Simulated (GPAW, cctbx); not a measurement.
## Reading charge transfer from structure factors

Li2Re, P6/mmm (no. 191), a = 3.1016 Å, b = 3.1016 Å, c = 9.3364 Å, α = 90.00°, β = 90.00°, γ = 120.00°.

```
atom  mult.    x    y       z
 Re1      2    0    0  0.6215
 Li1      4  2/3  1/3  0.8515
```

The cell comes from substitution in a known structure type and wasn't matched to any measured phase.

Absolute values of the static structure factors of the conventional cell from DFT (PBE, GPAW) against free spherical atoms, in electrons:

```
hkl  d (Å)  free atoms  crystal
001  9.336      100.07    99.96
002  4.668        3.73     3.37
003  3.112       80.28    80.06
100  2.686      125.12   125.11
101  2.581       94.24    94.07
004  2.334      129.64   129.00
102  2.328        6.51     6.63
103  2.033       82.02    81.66
005  1.867       90.93    90.67
104  1.762      111.58   111.41
```

**Question.** Which way does charge move, and which reflections show it best?

Project each element's phase sum on the total phase. |F| rises if density moves to atoms that scatter in phase and falls if it moves to atoms that scatter against it; the rule is for low angles, since changes of shape take over beyond. Where all elements are in phase the terms compete, and the compactness of the donor's and the acceptor's density matters too.

| hkl | Re in phase | Li in phase | change (e) | (%) |
| --- | --- | --- | --- | --- |
| 001 | +1.4 | -2.4 | -0.12 | -0.1 |
| 002 | +0.1 | -1.2 | -0.36 | -9.6 |
| 003 | +1.3 | -3.8 | -0.23 | -0.3 |
| 100 | +2.0 | -2.0 | 0.00 | 0.0 |
| 101 | +1.4 | +1.2 | -0.17 | -0.2 |
| 004 | +2.0 | +3.3 | -0.65 | -0.5 |
| 102 | +0.1 | +0.6 | +0.12 | +1.9 |
| 103 | +1.3 | +1.9 | -0.36 | -0.4 |

Low-angle reflections that set elements apart and change by more than 0.05 e: 001, 002 and 003 (100 hardly moves and tells little). The signs fit a gain of density on Li and a loss on Re. The best witness is 002, -9.6 %, where Li enters with -1.2. The real-space density agrees: Voronoi charges Re +0.12, Li -0.06 e. The shortest bond, Li–Li, has Δρ = -0.03 e/Å³ at its midpoint, with no localised bond charge.

Measured cost of the runs behind these results (Li2Re), on shared hosts:

| program | run | level | atoms | k-mesh | cutoff | hardware | wall time |
| --- | --- | --- | --- | --- | --- | --- | --- |
| GPAW | relaxation (not converged) | PBE | 6 | 5×5×3 | 670 eV | 4 MPI ranks of Arm Neoverse V1 | 5.1 min |
| GPAW | SCF and density | PBE | 6 | 9×9×3 | 550 eV | 4 MPI ranks of Arm Neoverse V1 | 16 s |
| cctbx | structure factors | – | – | – | – | 1 thread of Arm Neoverse V1 | 0.27 s |

Each time is that of one step. Some steps read the files of earlier runs, which need not all be listed here.

[Outputs are excerpts: Python notices, other lines and further rows are left out; steps that failed or that the build refused (PBEsol, TPSS) are not shown.]

[Logs are printed without paths, hosts, clocks, repeated set-up lines and the standing remarks that a program may print on its own settings, such as how far it seeks lower states.]
